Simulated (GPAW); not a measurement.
# BiSb (puckered monolayer): changed settings of a GW run in GPAW

A base run on BiSb (puckered monolayer), then changed inputs.

Main program and level: GPAW 26.7.0; LDA and many-body steps on it, plane waves.

## Step 1: Starting point

The cell holds 4 atoms: 2 Sb and 2 Bi. Its edges and angles: a = 4.710 Å, b = 4.397 Å, c = 13.700 Å, α = 90.0°, β = 90.0°, γ = 90.0°. Vacuum lies along c.

As a file:

```xyz
4
Lattice="4.7098 0.0000 0.0000 0.0000 4.3972 0.0000 0.0000 0.0000 13.7000" Properties=species:S:1:pos:R:3
Sb    0.1698    0.0000    8.2307
Bi    2.1572    2.1986    8.3214
Bi    2.5526    2.1986    5.3786
Sb    4.5400    0.0000    5.4693
```

The structure was relaxed with LDA. The runs that relaxed it are not among those shown. Spin-orbit coupling is left out unless a step names it.

## Step 2: Base

This step: GPAW 26.7.0; G0W0 on LDA, plane waves, PAW.

G0W0 replaces the xc potential by the self-energy, built once from these orbitals. Only a window of levels is corrected, while the sums run over the empty bands that the input names.

run.py

```python
import json
import numpy as np
from gpaw.mpi import world
from gpaw.response.g0w0 import G0W0

gw = G0W0('full.gpw',
    filename='gw',
    kpts=[0],
    bands=(28, 32),
    ecut=30,
    nbands=105,
    truncation='2D',
    integrate_gamma='sphere',
    q0_correction=True,
    frequencies={'type': 'nonlinear', 'domega0': 0.15, 'omega2': 15.0},
    eta=0.1,
    nblocksmax=True)
gw.calculate()
res = {mode: {k: v for k, v in r.items() if k != 'sigma_eskwn'}
       for mode, r in gw.all_results.items()}

if world.rank == 0:
    with open('result.json', 'w') as f:
        json.dump(res, f, default=lambda x: x.tolist())
```

Launch:

```sh
$ mpirun -n 8 gpaw python run.py
```

Numbers of over 12 decimals in the logs are rounded to 6 here.

What it wrote:

```text
Using integrator: PointIntegrator
NonLinearFrequencyDescriptor(from 0.000 to 52.615 eV, 144 points)
Nonperiodic BCs:  [False False  True]
Using integrator: PointIntegrator
NonLinearFrequencyDescriptor(from 0.000 to 52.615 eV, 144 points)
Nonperiodic BCs:  [False False  True]
Applying analytical 2D correction to W:
    Evaluating Gamma point contribution to W on a 23x25x1 grid
  ___  _ _ _
 |   || | | |
 | | || | | |
 |__ ||_____|
 |___|

BZ k-points: Symmetries present (total): 4

  [... matrices ...]
16 k-points: 4 x 4 x 1 Monkhorst-Pack grid + [1/8,1/8,0.000000]
9 k-points in the irreducible part of the Brillouin zone
       k-points in crystal coordinates                weights
   0:     0.00000000    0.00000000    0.00000000          1/16
   1:     0.00000000    0.25000000    0.00000000          2/16
   2:     0.00000000    0.50000000    0.00000000          1/16
   3:     0.25000000    0.00000000    0.00000000          2/16
   4:     0.25000000    0.25000000    0.00000000          4/16
   5:     0.25000000    0.50000000    0.00000000          2/16
   6:     0.50000000    0.00000000    0.00000000          1/16
   7:     0.50000000    0.25000000    0.00000000          2/16
   8:     0.50000000    0.50000000    0.00000000          1/16

Distributing spins, k-points and bands (1 x 1 x 4) over 1 process
Number of blocks: 8

Quasi particle states:
k-points (IBZ indices): [0]
Band range: (28, 32)
  [... matrices ...]
Computational parameters:
Plane wave cut-off: 30 eV
Number of bands: 105
Coulomb cutoff: 2D
Broadening: 0.1 eV

fxc modes: GW
Kernel: RPA
Using full-frequency real axis integration
Summing all q:

Calculating screened Coulomb potential
2D Coulomb truncation
NonLinearFrequencyDescriptor(from 0.000 to 52.615 eV, 144 points)
Removing empty qpoint cache files...

Calculating chi0 body with:
    Ground state adapter containing:
    Number of spins: 1
    Number of kpoints: 16
    Number of irreducible kpoints: 9
    Number of completely occupied states: 30
    Number of partially occupied states: 30
    Occupied states memory: 18.45703125 M / cpu

    Linear response parametrization:
    q_c: [0.0, 0.0, 0.0]
    Number of frequency points: 144
    Planewave cutoff: 30.0
    Number of bands: 105
    Number of planewaves: 99
    Broadening (eta): 0.1
    comm.size: 8
    kncomm.size: 1
    blockcomm.size: 8

    Memory estimate of potentially large arrays:
        chi0_wGG: 2.691925 M / cpu
Integrating chi0 body.

Symmetries of q_c:
    Direct symmetries (Uq -> q): 4
    Indirect symmetries (TUq -> q): 0
In total 4 allowed symmetries.

  [... matrices ...]
9 groups of equivalent kpoints. 43.75% reduction.

Integral kind: spectral function
Integrating chi0 head and wings.

Symmetries of q_c:
    Direct symmetries (Uq -> q): 4
    Indirect symmetries (TUq -> q): 0
In total 4 allowed symmetries.

  [... matrices ...]
9 groups of equivalent kpoints. 43.75% reduction.

Integral kind: spectral function wings

Calculating chi0 body with:
    Ground state adapter containing:
    Number of spins: 1
    Number of kpoints: 16
    Number of irreducible kpoints: 9
    Number of completely occupied states: 30
    Number of partially occupied states: 30
    Occupied states memory: 18.45703125 M / cpu

    Linear response parametrization:
[... the further q-points ...]

Results:
f:      Occupation numbers
eps:     KS-eigenvalues [eV]
vxc:     KS vxc [eV]
exx:     Exact exchange [eV]
sigma:   Self-energies [eV]
dsigma:  Self-energy derivatives
Z:       Renormalization factors
qp:      QP-energies [eV]

k-point 0 (0): (0.000, 0.000, 0.000)                GW
band       f     eps     vxc     exx   sigma  dsigma       Z      qp
                                                                   GW
  28   1.000  -0.911 -13.356 -14.547   1.771  -0.471   0.680  -0.517
  29   1.000   0.499 -13.973 -14.715   1.359  -0.442   0.693   0.926
  30   0.000   0.800 -10.165  -6.806  -2.327  -0.412   0.708   1.530
  31   0.000   2.757 -10.745  -6.872  -2.936  -0.422   0.703   3.416
```

The job ended after 34 s (8 MPI ranks of Arm Neoverse V2, shared host; peak memory 2.9 GiB; 4.6 min of CPU time).

Numbers from this step:

- G0W0 gap on the points computed: 0.6040 eV
- least direct G0W0 gap on the computed points: 0.6040 eV
- Z at the valence top: 0.6933
- Z at the conduction bottom: 0.7082
- starting gap on the mesh: 0.3008 eV
- k of the valence top: 0, 0, 0
- k of the conduction bottom: 0, 0, 0

The gap on the mesh goes from 0.30 eV to 0.60 eV, a correction of +0.30 eV.

## Step 3: Low response cutoff

run.py: that of step 2 with these lines changed.

```diff
@@ -9,3 +9,3 @@
     bands=(28, 32),
-    ecut=30,
+    ecut=10,
     nbands=105,
```

Launch:

```sh
$ mpirun -n 8 gpaw python run.py
```

What it wrote:

```text
Using integrator: PointIntegrator
NonLinearFrequencyDescriptor(from 0.000 to 52.615 eV, 144 points)
Nonperiodic BCs:  [False False  True]
Using integrator: PointIntegrator
NonLinearFrequencyDescriptor(from 0.000 to 52.615 eV, 144 points)
Nonperiodic BCs:  [False False  True]
Applying analytical 2D correction to W:
    Evaluating Gamma point contribution to W on a 23x25x1 grid
  ___  _ _ _
 |   || | | |
 | | || | | |
 |__ ||_____|
 |___|

BZ k-points: Symmetries present (total): 4

  [... matrices ...]
16 k-points: 4 x 4 x 1 Monkhorst-Pack grid + [1/8,1/8,0.000000]
9 k-points in the irreducible part of the Brillouin zone
       k-points in crystal coordinates                weights
   0:     0.00000000    0.00000000    0.00000000          1/16
   1:     0.00000000    0.25000000    0.00000000          2/16
   2:     0.00000000    0.50000000    0.00000000          1/16
[...]
7:     0.50000000    0.25000000    0.00000000          2/16
   8:     0.50000000    0.50000000    0.00000000          1/16

Distributing spins, k-points and bands (1 x 1 x 4) over 2 processes
Number of blocks: 4

Quasi particle states:
k-points (IBZ indices): [0]
Band range: (28, 32)
  [... matrices ...]
Computational parameters:
Plane wave cut-off: 10 eV
Number of bands: 105
Coulomb cutoff: 2D
Broadening: 0.1 eV

fxc modes: GW
Kernel: RPA
Using full-frequency real axis integration
Summing all q:

Calculating screened Coulomb potential
2D Coulomb truncation
NonLinearFrequencyDescriptor(from 0.000 to 52.615 eV, 144 points)
Removing empty qpoint cache files...

Calculating chi0 body with:
    Ground state adapter containing:
    Number of spins: 1
    Number of kpoints: 16
    Number of irreducible kpoints: 9
    Number of completely occupied states: 30
    Number of partially occupied states: 30
    Occupied states memory: 18.45703125 M / cpu

    Linear response parametrization:
    q_c: [0.0, 0.0, 0.0]
    Number of frequency points: 144
    Planewave cutoff: 10.0
    Number of bands: 105
    Number of planewaves: 23
    Broadening (eta): 0.1
    comm.size: 8
    kncomm.size: 2
    blockcomm.size: 4

    Memory estimate of potentially large arrays:
        chi0_wGG: 0.290588 M / cpu
Integrating chi0 body.

Symmetries of q_c:
    Direct symmetries (Uq -> q): 4
    Indirect symmetries (TUq -> q): 0
In total 4 allowed symmetries.

  [... matrices ...]
9 groups of equivalent kpoints. 43.75% reduction.

Integral kind: spectral function
Integrating chi0 head and wings.

Symmetries of q_c:
    Direct symmetries (Uq -> q): 4
    Indirect symmetries (TUq -> q): 0
In total 4 allowed symmetries.

  [... matrices ...]
9 groups of equivalent kpoints. 43.75% reduction.

Integral kind: spectral function wings

Calculating chi0 body with:
    Ground state adapter containing:
    Number of spins: 1
    Number of kpoints: 16
    Number of irreducible kpoints: 9
    Number of completely occupied states: 30
    Number of partially occupied states: 30
    Occupied states memory: 18.45703125 M / cpu

    Linear response parametrization:
[... the further q-points ...]

Results:
f:      Occupation numbers
eps:     KS-eigenvalues [eV]
vxc:     KS vxc [eV]
exx:     Exact exchange [eV]
sigma:   Self-energies [eV]
dsigma:  Self-energy derivatives
Z:       Renormalization factors
qp:      QP-energies [eV]

k-point 0 (0): (0.000, 0.000, 0.000)                GW
band       f     eps     vxc     exx   sigma  dsigma       Z      qp
                                                                   GW
  28   1.000  -0.911 -13.356 -14.547   1.862  -0.436   0.696  -0.444
  29   1.000   0.499 -13.973 -14.715   1.476  -0.402   0.713   1.022
  30   0.000   0.800 -10.165  -6.806  -2.292  -0.392   0.719   1.566
  31   0.000   2.757 -10.745  -6.872  -2.749  -0.398   0.715   3.561
```

Elapsed: 32 s, on 8 MPI ranks; peak memory 2.9 GiB; 4.2 min of CPU time.

This step gave:

```yaml
g0w0_gap_on_the_points_computed: 0.5442 eV
least_direct_g0w0_gap_on_the_computed_points: 0.5442 eV
z_at_the_valence_top: 0.7131
z_at_the_conduction_bottom: 0.7185
starting_gap_on_the_mesh: 0.3008 eV
k_of_the_valence_top: 0, 0, 0
k_of_the_conduction_bottom: 0, 0, 0
```

## Step 4: Wider window of levels

run.py: that of step 3 with these lines changed.

```diff
@@ -8,4 +8,4 @@
     kpts=[0],
-    bands=(28, 32),
-    ecut=10,
+    bands=(24, 34),
+    ecut=30,
     nbands=105,
```

Launch:

```sh
$ mpirun -n 8 gpaw python run.py
```

What it wrote:

```text
Using integrator: PointIntegrator
NonLinearFrequencyDescriptor(from 0.000 to 52.615 eV, 144 points)
Nonperiodic BCs:  [False False  True]
Using integrator: PointIntegrator
NonLinearFrequencyDescriptor(from 0.000 to 52.615 eV, 144 points)
Nonperiodic BCs:  [False False  True]
Applying analytical 2D correction to W:
    Evaluating Gamma point contribution to W on a 23x25x1 grid
  ___  _ _ _
 |   || | | |
 | | || | | |
 |__ ||_____|
 |___|

BZ k-points: Symmetries present (total): 4

  [... matrices ...]
16 k-points: 4 x 4 x 1 Monkhorst-Pack grid + [1/8,1/8,0.000000]
[...]
sigma:   Self-energies [eV]
dsigma:  Self-energy derivatives
Z:       Renormalization factors
qp:      QP-energies [eV]

k-point 0 (0): (0.000, 0.000, 0.000)                GW
band       f     eps     vxc     exx   sigma  dsigma       Z      qp
                                                                   GW
  24   1.000  -3.315 -11.646 -14.055   2.547  -0.581   0.632  -3.228
  25   1.000  -2.637 -12.139 -14.307   2.571  -0.529   0.654  -2.373
  26   1.000  -2.331 -12.755 -14.651   2.380  -0.501   0.666  -2.009
[...]
32   0.000   3.195 -13.294  -9.002  -2.814  -0.433   0.698   4.227
  33   0.000   3.705 -13.989  -9.259  -3.057  -0.493   0.670   4.826
```

It took 34 s on 8 MPI ranks; peak memory 3 GiB; 4.5 min of CPU time.

This step gave:

```
G0W0 gap on the points computed              : 0.6040 eV
least direct G0W0 gap on the computed points : 0.6040 eV
starting gap on the mesh                     : 0.3008 eV
k of the valence top                         : 0, 0, 0
k of the conduction bottom                   : 0, 0, 0
```

Against G0W0 in GPAW (4×4×1 mesh, 105 bands, screening to 30 eV, full frequency, Hilbert transform), the gap moves by +0.000 eV.

## Step 5: Treatment of q = 0

run.py: that of step 4 with these lines changed.

```diff
@@ -8,3 +8,3 @@
     kpts=[0],
-    bands=(24, 34),
+    bands=(28, 32),
     ecut=30,
@@ -13,3 +13,3 @@
     integrate_gamma='sphere',
-    q0_correction=True,
+    q0_correction=False,
     frequencies={'type': 'nonlinear', 'domega0': 0.15, 'omega2': 15.0},
```

Launch:

```sh
$ mpirun -n 8 gpaw python run.py
```

What it wrote:

```text
Using integrator: PointIntegrator
NonLinearFrequencyDescriptor(from 0.000 to 52.615 eV, 144 points)
Nonperiodic BCs:  [False False  True]
Using integrator: PointIntegrator
NonLinearFrequencyDescriptor(from 0.000 to 52.615 eV, 144 points)
Nonperiodic BCs:  [False False  True]
  ___  _ _ _
 |   || | | |
 | | || | | |
 |__ ||_____|
 |___|

BZ k-points: Symmetries present (total): 4

  [... matrices ...]
16 k-points: 4 x 4 x 1 Monkhorst-Pack grid + [1/8,1/8,0.000000]
9 k-points in the irreducible part of the Brillouin zone
[...]
Results:
f:      Occupation numbers
eps:     KS-eigenvalues [eV]
vxc:     KS vxc [eV]
exx:     Exact exchange [eV]
sigma:   Self-energies [eV]
dsigma:  Self-energy derivatives
Z:       Renormalization factors
qp:      QP-energies [eV]

k-point 0 (0): (0.000, 0.000, 0.000)                GW
band       f     eps     vxc     exx   sigma  dsigma       Z      qp
                                                                   GW
  28   1.000  -0.911 -13.356 -14.547   0.882  -0.270   0.787  -1.155
  29   1.000   0.499 -13.973 -14.715   0.469  -0.242   0.805   0.279
  30   0.000   0.800 -10.165  -6.806  -1.437  -0.215   0.823   2.382
  31   0.000   2.757 -10.745  -6.872  -2.047  -0.224   0.817   4.249
```

Wall time 32 s (8 MPI ranks); peak memory 3 GiB; 4.3 min of CPU time.

Numbers from this step:

```yaml
g0w0_gap_on_the_points_computed: 2.102 eV
least_direct_g0w0_gap_on_the_computed_points: 2.102 eV
starting_gap_on_the_mesh: 0.3008 eV
k_of_the_valence_top: 0, 0, 0
k_of_the_conduction_bottom: 0, 0, 0
```

Against G0W0 in GPAW (4×4×1 mesh, 105 bands, screening to 30 eV, full frequency, Hilbert transform), the gap moves by +1.498 eV.

[end of part 1 of 2]

[Paths, hosts, dates, memory and timing lines, banners, echoed tables and standing remarks are left out of the program output.]

[Logs are printed without paths, hosts, clocks, repeated set-up lines and the standing remarks that a program may print on its own settings, such as how far it seeks lower states.]

[Runs of the session that timed out or met a known fault of the program may be left out.]

[Hosts, paths, dates, database ids (printed as entryN), source tags and the programs' standing remarks are cut or masked in the printed files.]
